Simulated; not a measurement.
# InCl3 monolayer in a perpendicular field

Wanted: the out-of-plane response of the InCl3 monolayer. A positive field points along +c.

Main program and level: unnamed code; plane-wave DFT, PBE-D3(BJ), built-in PAW (set soft_1); PAW set soft_1.

## Step 1: The starting structure

The cell holds 8 atoms: 6 Cl and 2 In. Its edges and angles: a = 6.052 Å, b = 6.052 Å, c = 36.559 Å, α = 90.0°, β = 90.0°, γ = 120.0°. Vacuum lies along c.

## Step 2: Relaxing the slab

The starting cell is a guess, so the in-plane lattice and the atoms are relaxed first, with the slab cut off from its images along the normal.

Contents of input.yaml:

```yaml
crystal:
  lattice:
    - [6.0515, 0.0, 0.0]
    - [-3.02575, 5.240752731, 0.0]
    - [0.0, 0.0, 36.5594840013]
  atoms:
    - { symbol: Cl, position: [0.64, 0.0, 0.4622603535] }
    - { symbol: Cl, position: [0.0, 0.64, 0.4622603535] }
    - { symbol: Cl, position: [0.36, 0.36, 0.4622603535] }
    - { symbol: In, position: [0.3333333333, 0.6666666667, 0.5] }
    - { symbol: In, position: [0.6666666667, 0.3333333333, 0.5] }
    - { symbol: Cl, position: [0.36, 0.0, 0.5377396465] }
    - { symbol: Cl, position: [0.0, 0.36, 0.5377396465] }
    - { symbol: Cl, position: [0.64, 0.64, 0.5377396465] }
  periodic: [true, true, false]
kpoints:
  mp_grid: { grid: [6, 6, 1] }
hamiltonian:
  xc: pbe
  dispersion: d3bj
  pseudopotentials: { kind: paw, paw: { folder: soft_1 } }
scf:
  occupations: { method: fermi_dirac, width: 0.05 }
  convergence: { dr2_threshold: 1.0e-09 }
relax:
  f_tol: 0.004
  max_steps: 90
  cell: {}
output:
  write_potential: true
  write_density: true
  volumetric_format: npy
```

Run with:

```
$ dft run input.yaml --threads 2 --pin off --max-ram 3072MiB --backend cpu --events-out ev --progress --plain --runs-dir out
```

Numbers of over 12 decimals in the logs are rounded to 6 here.

Log:

```text
Warning: relax.cell: scf.convergence.dr2_threshold = 1e-9 eV is looser than the 4.91387113866e-10 eV advised for a relaxation that steers and ends on the stress (1e-10 eV for each atom of the cell: 8, times the square of relax.cell.stress_2d_tol = 0.05 N/m over 12.8 Å (the atoms' height at the walk's start and 5 Å past either face), 3.919e-2 GPa, over a crystal's default 0.05). What an SCF threshold leaves in a stress goes as its square root, and in the free energy as the threshold itself, and one threshold admits the most on a small cell: [figures from the program's tests cut] Set scf.convergence.dr2_threshold to 4.91387113866e-10 eV or tighter. [rest of the remark cut]
Engine: dft, x86_64-unknown-linux-gnu
Pseudopotentials: kind: paw
Pseudopotential: Cl, paw, valence charge 7, recommended cutoff 420 eV (normal), soft_1/Cl.paw
Pseudopotential: In, paw, valence charge 13, recommended cutoff 420 eV (normal), soft_1/In.paw
Functional definition: PBE
  parameter kappa = 0.804
  parameter beta = 0.066725
  exchange = pbe_x(kappa = kappa, mu = beta*pi^2/3)
  correlation = pbe_c(beta = beta)
Crystal: 8 atoms, lattice volume = 1159.463 Å³
Basis set: ecut = 420 eV, 22605 PW (Γ), exchange–correlation on 90×90×500 points (8 copies of the dense FFT grid, shifted against one another)
Bands: 42, of which v1, the nominal top of the filled ones, is band 34 counted from 1 (33 counted from 0)
Symmetry: 12 space group operations
Space group: P-31m (ITA 162), of the structure as read, at distance tolerance 1.1e-4 Å
k-points: 7 of 36
Non-local potential: Cl, projectors of the file, l = 0: 2, l = 1: 2, l = 2: 1
Non-local potential: In, projectors of the file, l = 0: 2, l = 1: 2, l = 2: 2, l = 3: 1
PAW form: soft (Blöchl's): semilocal exchange-correlation on the pseudo side does not see the compensation charge
PAW one-centre angular grid: Cl, 110 points (default); XC on 64 Gauss nodes
PAW one-centre angular grid: In, 590 points (default); XC on 64 Gauss nodes
Initial density: superposition of atomic densities (neutral atoms: chi_scale 0, normalization atom)
Initial wavefunctions: pseudopotential atomic-orbital guess
Functional: x = pbe(κ = 0.804, μ = 0.219515), c = pbe(β = 0.066725)
SCF iter   1: F=—  HF=-17682.359247 eV  |F-HF|=—  |Δ(HF+E_count)|=         —  Δρ=1.51e-2  dr2=3.59e0  ethr=3.10e-3  ⟨swp⟩=18.0  Hψ=2391  notcnv=0  defer=3
preconditioner: auto → Resta (q_TF=auto, 1.701 Å⁻¹)  ε∞=1.4  [insulator: Δε(μ)=5.654 eV  Ē_g=14.490 eV  σ=0.050 eV  W_gap=1.00  n_scr=108 (ndim 8)  ℏωp=9.0 eV  f_vac=0.815  D(μ)=0.00/eV (n_scr^D=0)  ε∞_Penn≈1.4  vacuum switching on, ρ_ref=1.5e-2 e/Å³]
SCF iter   2: F=—  HF=-17681.214372 eV  |F-HF|=—  |Δ(HF+E_count)|=    1.14e0  Δρ=6.72e-3  dr2=2.94e-1  ethr=3.10e-3  ⟨swp⟩=4.4  Hψ=638  notcnv=0  defer=17
SCF iter   3: F=—  HF=-17681.188830 eV  |F-HF|=—  |Δ(HF+E_count)|=   2.55e-2  Δρ=2.56e-3  dr2=4.56e-2  ethr=4.32e-4  ⟨swp⟩=5.1  Hψ=787  notcnv=0  defer=20
SCF iter   4: F=—  HF=-17681.191430 eV  |F-HF|=—  |Δ(HF+E_count)|=   2.60e-3  Δρ=5.88e-4  dr2=3.44e-3  ethr=6.71e-5  ⟨swp⟩=3.6  Hψ=616  notcnv=0  defer=20
SCF iter   5: F=—  HF=-17681.191617 eV  |F-HF|=—  |Δ(HF+E_count)|=   1.87e-4  Δρ=8.81e-5  dr2=7.03e-5  ethr=5.06e-6  ⟨swp⟩=2.1  Hψ=503  notcnv=0  defer=20
SCF iter   6: F=—  HF=-17681.191569 eV  |F-HF|=—  |Δ(HF+E_count)|=   4.80e-5  Δρ=2.29e-5  dr2=3.48e-6  ethr=1.03e-7  ⟨swp⟩=3.1  Hψ=684  notcnv=0  defer=20
SCF iter   7: F=—  HF=-17681.191550 eV  |F-HF|=—  |Δ(HF+E_count)|=   1.89e-5  Δρ=4.20e-6  dr2=1.23e-7  ethr=5.11e-9  ⟨swp⟩=3.0  Hψ=633  notcnv=0  defer=20
SCF iter   8: F=—  HF=-17681.191550 eV  |F-HF|=—  |Δ(HF+E_count)|=   1.80e-7  Δρ=9.63e-7  dr2=1.06e-8  ethr=1.81e-10  ⟨swp⟩=3.6  Hψ=767  notcnv=0  defer=20
SCF iter   9: F=-17681.191550 eV  HF=-17681.191550 eV  |F-HF|=3.86e-10  |Δ(HF+E_count)|=   3.66e-9  Δρ=1.32e-7  dr2=1.74e-10  ethr=1.47e-12  ⟨swp⟩=12.0  Hψ=2590  notcnv=0
SCF 1 converged in 9 iterations: F = -17681.191550 eV  dr2 = 1.74e-10
  greatest PAW one-centre occupation: 0.988 electrons in one spin orbital (limit 2), on the In atom at site 4 (counted from 0), in its partial waves of l = 2
relax step   1: F+E_penalty+E_count = -17681.19155014 eV  Δ(F+E_penalty+E_count) = +0.000e0 eV  max|allowed force component| = 1.970e0 eV/Å  Δτ_max = 0.0000 Å  P = +9.244 N/m  Ω = 1159.463 Å³  fix = [c, alpha, beta]  reactions: c +0.000 N/m  (9 SCF iters, accepted)
Crystal: 8 atoms, lattice volume = 1229.633 Å³
Basis set: ecut = 420 eV, 24111 PW (Γ), exchange–correlation on 90×90×500 points (8 copies of the dense FFT grid, shifted against one another)
Initial density: handed on by an earlier stage of this run
Initial wavefunctions: those handed on with the density
iter 1 solved again at ethr=5.44e-4 eV; its pass at ethr=3.10e-3 eV (dr2=3.70e-1 eV) is discarded
SCF iter   1: F=—  HF=-17682.834742 eV  |F-HF|=—  |Δ(HF+E_count)|=         —  Δρ=3.87e-3  dr2=3.79e-1  ethr=5.44e-4  ⟨swp⟩=2.9  Hψ=2089  notcnv=0
preconditioner: auto → Resta (q_TF=auto, 1.684 Å⁻¹)  ε∞=1.4  [insulator: Δε(μ)=3.920 eV  Ē_g=13.583 eV  σ=0.050 eV  W_gap=1.00  n_scr=108 (ndim 8)  ℏωp=8.7 eV  f_vac=0.813  D(μ)=0.00/eV (n_scr^D=0)  ε∞_Penn≈1.4  vacuum switching on, ρ_ref=1.3e-2 e/Å³]
SCF iter   2: F=—  HF=-17682.742311 eV  |F-HF|=—  |Δ(HF+E_count)|=   9.24e-2  Δρ=1.53e-3  dr2=3.63e-2  ethr=5.44e-4  ⟨swp⟩=5.1  Hψ=765  notcnv=0  defer=4
SCF iter   3: F=—  HF=-17682.734956 eV  |F-HF|=—  |Δ(HF+E_count)|=   7.36e-3  Δρ=7.54e-4  dr2=4.55e-3  ethr=5.33e-5  ⟨swp⟩=3.7  Hψ=700  notcnv=0  defer=11
SCF iter   4: F=—  HF=-17682.735669 eV  |F-HF|=—  |Δ(HF+E_count)|=   7.13e-4  Δρ=2.42e-4  dr2=5.49e-4  ethr=6.70e-6  ⟨swp⟩=2.4  Hψ=536  notcnv=0  defer=11
SCF iter   5: F=—  HF=-17682.735784 eV  |F-HF|=—  |Δ(HF+E_count)|=   1.14e-4  Δρ=5.36e-5  dr2=2.40e-5  ethr=8.07e-7  ⟨swp⟩=2.6  Hψ=618  notcnv=0  defer=11
SCF iter   6: F=—  HF=-17682.735746 eV  |F-HF|=—  |Δ(HF+E_count)|=   3.73e-5  Δρ=1.18e-5  dr2=2.22e-6  ethr=3.53e-8  ⟨swp⟩=3.0  Hψ=594  notcnv=0  defer=11
SCF iter   7: F=—  HF=-17682.735725 eV  |F-HF|=—  |Δ(HF+E_count)|=   2.15e-5  Δρ=3.36e-6  dr2=1.74e-7  ethr=3.27e-9  ⟨swp⟩=2.9  Hψ=641  notcnv=0  defer=11
SCF iter   8: F=—  HF=-17682.735725 eV  |F-HF|=—  |Δ(HF+E_count)|=   5.59e-9  Δρ=5.37e-7  dr2=6.24e-9  ethr=2.56e-10  ⟨swp⟩=3.4  Hψ=616  notcnv=0  defer=11
SCF iter   9: F=-17682.735725 eV  HF=-17682.735725 eV  |F-HF|=1.38e-10  |Δ(HF+E_count)|=   2.20e-9  Δρ=1.71e-7  dr2=4.62e-10  ethr=1.47e-12  ⟨swp⟩=11.3  Hψ=2479  notcnv=0
SCF 2 converged in 9 iterations: F = -17682.735725 eV  dr2 = 4.62e-10
[...]
SCF iter   4: F=—  HF=-17682.833300 eV  |F-HF|=—  |Δ(HF+E_count)|=   7.59e-5  Δρ=4.79e-5  dr2=1.70e-5  ethr=1.08e-6  ⟨swp⟩=3.0  Hψ=572  notcnv=0
SCF iter   5: F=—  HF=-17682.833383 eV  |F-HF|=—  |Δ(HF+E_count)|=   8.22e-5  Δρ=1.43e-5  dr2=1.76e-6  ethr=2.49e-8  ⟨swp⟩=3.9  Hψ=773  notcnv=0
SCF iter   6: F=—  HF=-17682.833362 eV  |F-HF|=—  |Δ(HF+E_count)|=   2.03e-5  Δρ=1.82e-6  dr2=3.00e-8  ethr=2.58e-9  ⟨swp⟩=2.0  Hψ=500  notcnv=0
SCF iter   7: F=—  HF=-17682.833362 eV  |F-HF|=—  |Δ(HF+E_count)|=   1.97e-8  Δρ=6.68e-7  dr2=2.53e-9  ethr=4.41e-11  ⟨swp⟩=3.1  Hψ=649  notcnv=0
SCF iter   8: F=-17682.833362 eV  HF=-17682.833362 eV  |F-HF|=4.73e-11  |Δ(HF+E_count)|=   5.13e-9  Δρ=1.13e-7  dr2=1.53e-10  ethr=1.47e-12  ⟨swp⟩=10.1  Hψ=2239  notcnv=0
SCF 3 converged in 8 iterations: F = -17682.833362 eV  dr2 = 1.53e-10
relax step   3: F+E_penalty+E_count = -17682.83336227 eV  Δ(F+E_penalty+E_count) = -9.764e-2 eV  max|allowed force component| = 6.864e-2 eV/Å  Δτ_max = 0.0586 Å  P = +0.308 N/m  Ω = 1285.963 Å³  energy of the carried Pulay correction = -1.778e-3 eV  fix = [c, alpha, beta]  reactions: c +0.000 N/m  (8 SCF iters, accepted)
[...]
relax step   4: F+E_penalty+E_count = -17682.85408402 eV  Δ(F+E_penalty+E_count) = -2.072e-2 eV  max|allowed force component| = 3.134e-2 eV/Å  Δτ_max = 0.0509 Å  P = +0.145 N/m  Ω = 1318.630 Å³  energy of the carried Pulay correction = -2.190e-3 eV  fix = [c, alpha, beta]  reactions: c +0.000 N/m  (8 SCF iters, accepted)
[...]
relax step   5: F+E_penalty+E_count = -17682.85490908 eV  Δ(F+E_penalty+E_count) = -8.251e-4 eV  max|allowed force component| = 4.331e-3 eV/Å  Δτ_max = 0.0060 Å  P = -0.012 N/m  Ω = 1325.156 Å³  energy of the carried Pulay correction = -2.271e-3 eV  fix = [c, alpha, beta]  reactions: c -0.000 N/m  (7 SCF iters, accepted)
[...]
relax step   6: F+E_penalty+E_count = -17682.85492343 eV  Δ(F+E_penalty+E_count) = -1.435e-5 eV  max|allowed force component| = 9.305e-5 eV/Å  Δτ_max = 0.0014 Å  P = +0.001 N/m  Ω = 1325.422 Å³  energy of the carried Pulay correction = -2.274e-3 eV  fix = [c, alpha, beta]  reactions: c +0.000 N/m  (5 SCF iters, accepted)
Initial wavefunctions: pseudopotential atomic-orbital guess (no wavefunctions were taken with the density)
iter 1 solved again at ethr=2.02e-6 eV; its pass at ethr=3.10e-3 eV (dr2=1.38e-3 eV) is discarded
SCF iter   1: F=—  HF=-17682.843537 eV  |F-HF|=—  |Δ(HF+E_count)|=         —  Δρ=1.94e-4  dr2=1.73e-5  ethr=2.02e-6  ⟨swp⟩=5.9  Hψ=3029  notcnv=0
preconditioner: auto → Resta (q_TF=auto, 1.663 Å⁻¹)  ε∞=1.4  [insulator: Δε(μ)=3.860 eV  Ē_g=13.643 eV  σ=0.050 eV  W_gap=1.00  n_scr=108 (ndim 8)  ℏωp=8.4 eV  f_vac=0.817  D(μ)=0.00/eV (n_scr^D=0)  ε∞_Penn≈1.4  vacuum switching on, ρ_ref=1.3e-2 e/Å³]
SCF iter   2: F=—  HF=-17682.853032 eV  |F-HF|=—  |Δ(HF+E_count)|=   9.49e-3  Δρ=9.71e-5  dr2=6.14e-6  ethr=2.55e-8  ⟨swp⟩=3.0  Hψ=682  notcnv=0
SCF iter   3: F=—  HF=-17682.856296 eV  |F-HF|=—  |Δ(HF+E_count)|=   3.26e-3  Δρ=3.36e-5  dr2=1.58e-6  ethr=9.03e-9  ⟨swp⟩=3.0  Hψ=678  notcnv=0
SCF iter   4: F=—  HF=-17682.856960 eV  |F-HF|=—  |Δ(HF+E_count)|=   6.64e-4  Δρ=4.55e-6  dr2=7.81e-8  ethr=2.32e-9  ⟨swp⟩=3.0  Hψ=624  notcnv=0
SCF iter   5: F=—  HF=-17682.856990 eV  |F-HF|=—  |Δ(HF+E_count)|=   2.98e-5  Δρ=4.70e-7  dr2=6.12e-9  ethr=1.15e-10  ⟨swp⟩=3.6  Hψ=724  notcnv=0  defer=1
SCF iter   6: F=-17682.856990 eV  HF=-17682.856990 eV  |F-HF|=4.63e-9  |Δ(HF+E_count)|=   1.72e-8  Δρ=1.95e-7  dr2=7.25e-10  ethr=1.47e-12  ⟨swp⟩=25.1  Hψ=2807  notcnv=0
the search or the solves at the SCF's close seem to have found levels that the self-consistency loop had missed (the run counts 1). By its estimate they hold under 1e-12 electrons; where the run keeps them, the occupations were computed again with them
SCF 7 converged in 6 iterations: F = -17682.856990 eV  dr2 = 7.25e-10
relax step   7: F+E_penalty+E_count = -17682.85699014 eV  Δ(F+E_penalty+E_count) = -2.067e-3 eV  max|allowed force component| = 3.211e-5 eV/Å  Δτ_max = 0.0000 Å  P = -0.002 N/m  Ω = 1325.422 Å³  fix = [c, alpha, beta]  reactions: c -0.000 N/m  stress off target by 1.53e-3 N/m on what of the cell is left free  SCF on the basis re-selected at this cell (its energy is not comparable with the rows above)  (6 SCF iters)
basis re-selected at this cell: Δ(F+E_penalty+E_count) = -2.067e-3 eV, ΔP = -0.003 N/m vs the last step (what re-selecting the basis moved, of the pressure what is left beyond the Pulay correction that the steps carried, after the strain that the cell walked since its last selection, with what the two solves' SCF thresholds leave and, on support functions, any second-order correction that the steps lacked; it is no m [...]
SCF converged after 6 iterations
Free energy (F): -17682.856990 eV
Harris-Foulkes:  -17682.856990 eV  (|F-HF|=4.63e-9)
Internal energy: -17682.856990 eV  (E = F + TS)
E sigma→0 (E₀):  -17682.856990 eV
Fermi energy:    -6.161964 eV
--- Per-component energies (eV) ---
  E_band       = -1010.132138
  E_kinetic    = 1351.962982
  E_local      = -93116.020903  (includes V_loc(G=0)·N_el)
  E_nonlocal   = 845.612222
  E_hartree    = 45680.964247
  E_xc         = -925.303704
  E_vxc        = -871.235249  (∫ρ·V_xc dr)
  E_paw        = -12381.252609  (= ΣΔE_a)
  E_vpaw       = -582.383133  (= ΣTr[D̂ρ^β])
  E_aug_tail   = 0.000976  (compensation charges beyond the density's cutoff)
  E_ewald      = 40862.327885
  E_disp       = -1.148086  (pairwise vdW)
  E_smearing   = -0.000000  (= −TS)
  E_closure    = -0.000000  (closes the sum)
  Σ components = -17682.856990   (vs F -17682.856990, Δ=0.00e0)
--- Forces (eV/Å), atoms counted from 1 ---
  atom   1  Cl     0.00003211     0.00000000    -0.00000685
  atom   2  Cl    -0.00001606     0.00002781    -0.00000685
  atom   3  Cl    -0.00001606    -0.00002781    -0.00000685
  atom   4  In     0.00000000    -0.00000000     0.00000000
  atom   5  In     0.00000000     0.00000000     0.00000000
  atom   6  Cl    -0.00003211     0.00000000     0.00000685
  atom   7  Cl     0.00001606    -0.00002781     0.00000685
  atom   8  Cl     0.00001606     0.00002781     0.00000685
  max |Σ_I F_I| component: 4.62e-18 eV/Å
--- 2D stress c σ (N/m, compression-positive) ---
       -0.001525      -0.000000       0.000000
        0.000000      -0.001525       0.000000
        0.000000       0.000000      -0.000000
  P = ½ c Tr σ = -0.0015 N/m
--- Band table (eV; the first three rows and the last of 7) ---
  k-point 0: bands = [... 30 lower, -8.2887, -8.2887, -8.1826, -8.1826, -4.3141, -3.8590, -1.5644 (-1.5644°), -0.3694 (-0.3699°), ... 4 higher]
  k-point 1: bands = [... 30 lower, -8.4614, -8.3673, -8.2132, -8.1894, -4.1709, -3.8725, -1.3090 (-1.3090°), -0.5244 (-0.5244°), ... 4 higher]
  k-point 2: bands = [... 30 lower, -8.3923, -8.2896, -8.2748, -8.2738, -3.9989, -3.8808, -0.8676 (-0.8676°), -0.6099 (-0.6099°), ... 4 higher]
  k-point 6: bands = [... 30 lower, -8.5012, -8.2788, -8.1827, -8.1827, -3.9565, -3.9565, -0.9928, -0.9928, ... 4 higher]
  ° read free of the cell's end (the report's vacuum.weakly_bound_levels)
--- Relaxed structure (6 steps of the walk, 6 accepted, 1 SCFs on fresh bases) ---
  F+E_penalty+E_count = -17682.85699014 eV   max|allowed force component| = 3.211e-5 eV/Å   (the final SCF, on the basis selected at the relaxed cell)
  cell:  # Å, volume = 1325.4220 Å³
    - [6.470111, 0.0, 0]
    - [-3.235056, 5.603281, 0]
    - [0, 0, 36.5594840013]
  atoms:
    - { symbol: Cl, position: [0.646029, -3.72382367694967e-19, 0.460112] }
    - { symbol: Cl, position: [-5.551115123125783e-17, 0.646029, 0.460112] }
    - { symbol: Cl, position: [0.353971, 0.353971, 0.460112] }
    - { symbol: In, position: [0.333333, 0.666667, 0.500000] }
    - { symbol: In, position: [0.666667, 0.333333, 0.500000] }
    - { symbol: Cl, position: [0.353971, -3.7238236769495906e-19, 0.539888] }
    - { symbol: Cl, position: [0, 0.353971, 0.539888] }
    - { symbol: Cl, position: [0.646029, 0.646029, 0.539888] }
```

Wall time 68 s (2 threads of Intel Xeon Platinum 8488C (Sapphire Rapids), shared host); peak memory 1.4 GiB; 2.2 min of CPU time.

Step by step:

| step | energy less that of the first step (eV) | largest force component (eV/Å) | volume (Å³) |
| --- | --- | --- | --- |
| 1 | 0.0000 | 1.9698 | 1159.46 |
| 2 | -1.5442 | 0.1893 | 1229.63 |
| 3 | -1.6418 | 0.0686 | 1285.96 |
| 4 | -1.6625 | 0.0313 | 1318.63 |
| 5 | -1.6634 | 0.0043 | 1325.16 |
| 6 | -1.6634 | 0.0001 | 1325.42 |
| 7* | -1.6654 | 0.0000 | 1325.42 |

Relaxation steps marked * repeat the geometry before them on a plane-wave basis chosen anew for their cell, so energy and pressure can jump there.

The run keeps the 12 symmetry operations that it works with, so distortions that break them were not tested.

| cell as run | before | after | change |
| --- | --- | --- | --- |
| a (Å) | 6.052 | 6.470 | +6.9 % |
| b (Å) | 6.052 | 6.470 | +6.9 % |

The atoms that moved most (Å, along periodic axes as changes of fractional coordinates times the final cell, across vacuum about the mean position):

| atom | dx | dy | dz | length |
| --- | --- | --- | --- | --- |
| Cl3 | -0.020 | -0.034 | -0.079 | 0.088 |
| Cl1 | 0.039 | 0.000 | -0.079 | 0.088 |
| Cl2 | -0.020 | 0.034 | -0.079 | 0.088 |
| Cl6 | -0.039 | 0.000 | 0.079 | 0.088 |
| Cl7 | 0.020 | -0.034 | 0.079 | 0.088 |
| Cl8 | 0.020 | 0.034 | 0.079 | 0.088 |

This step gave:

```
gap on the k-mesh : 3.860 eV
```

The lattice constant a goes from 6.052 to 6.470 Å.

[end of part 1 of 2]

[Logs are printed without paths, hosts, clocks, repeated set-up lines and the standing remarks that a program may print on its own settings, such as how far it seeks lower states.]

[Hosts, paths, dates, database ids (printed as entryN), source tags and the programs' standing remarks are cut or masked in the printed files.]

[Maps of the electrostatic potential energy from the program leave out the sawtooth potential of an applied field or a dipole correction, so their vacuum need not be flat; planar profiles and work functions include it.]
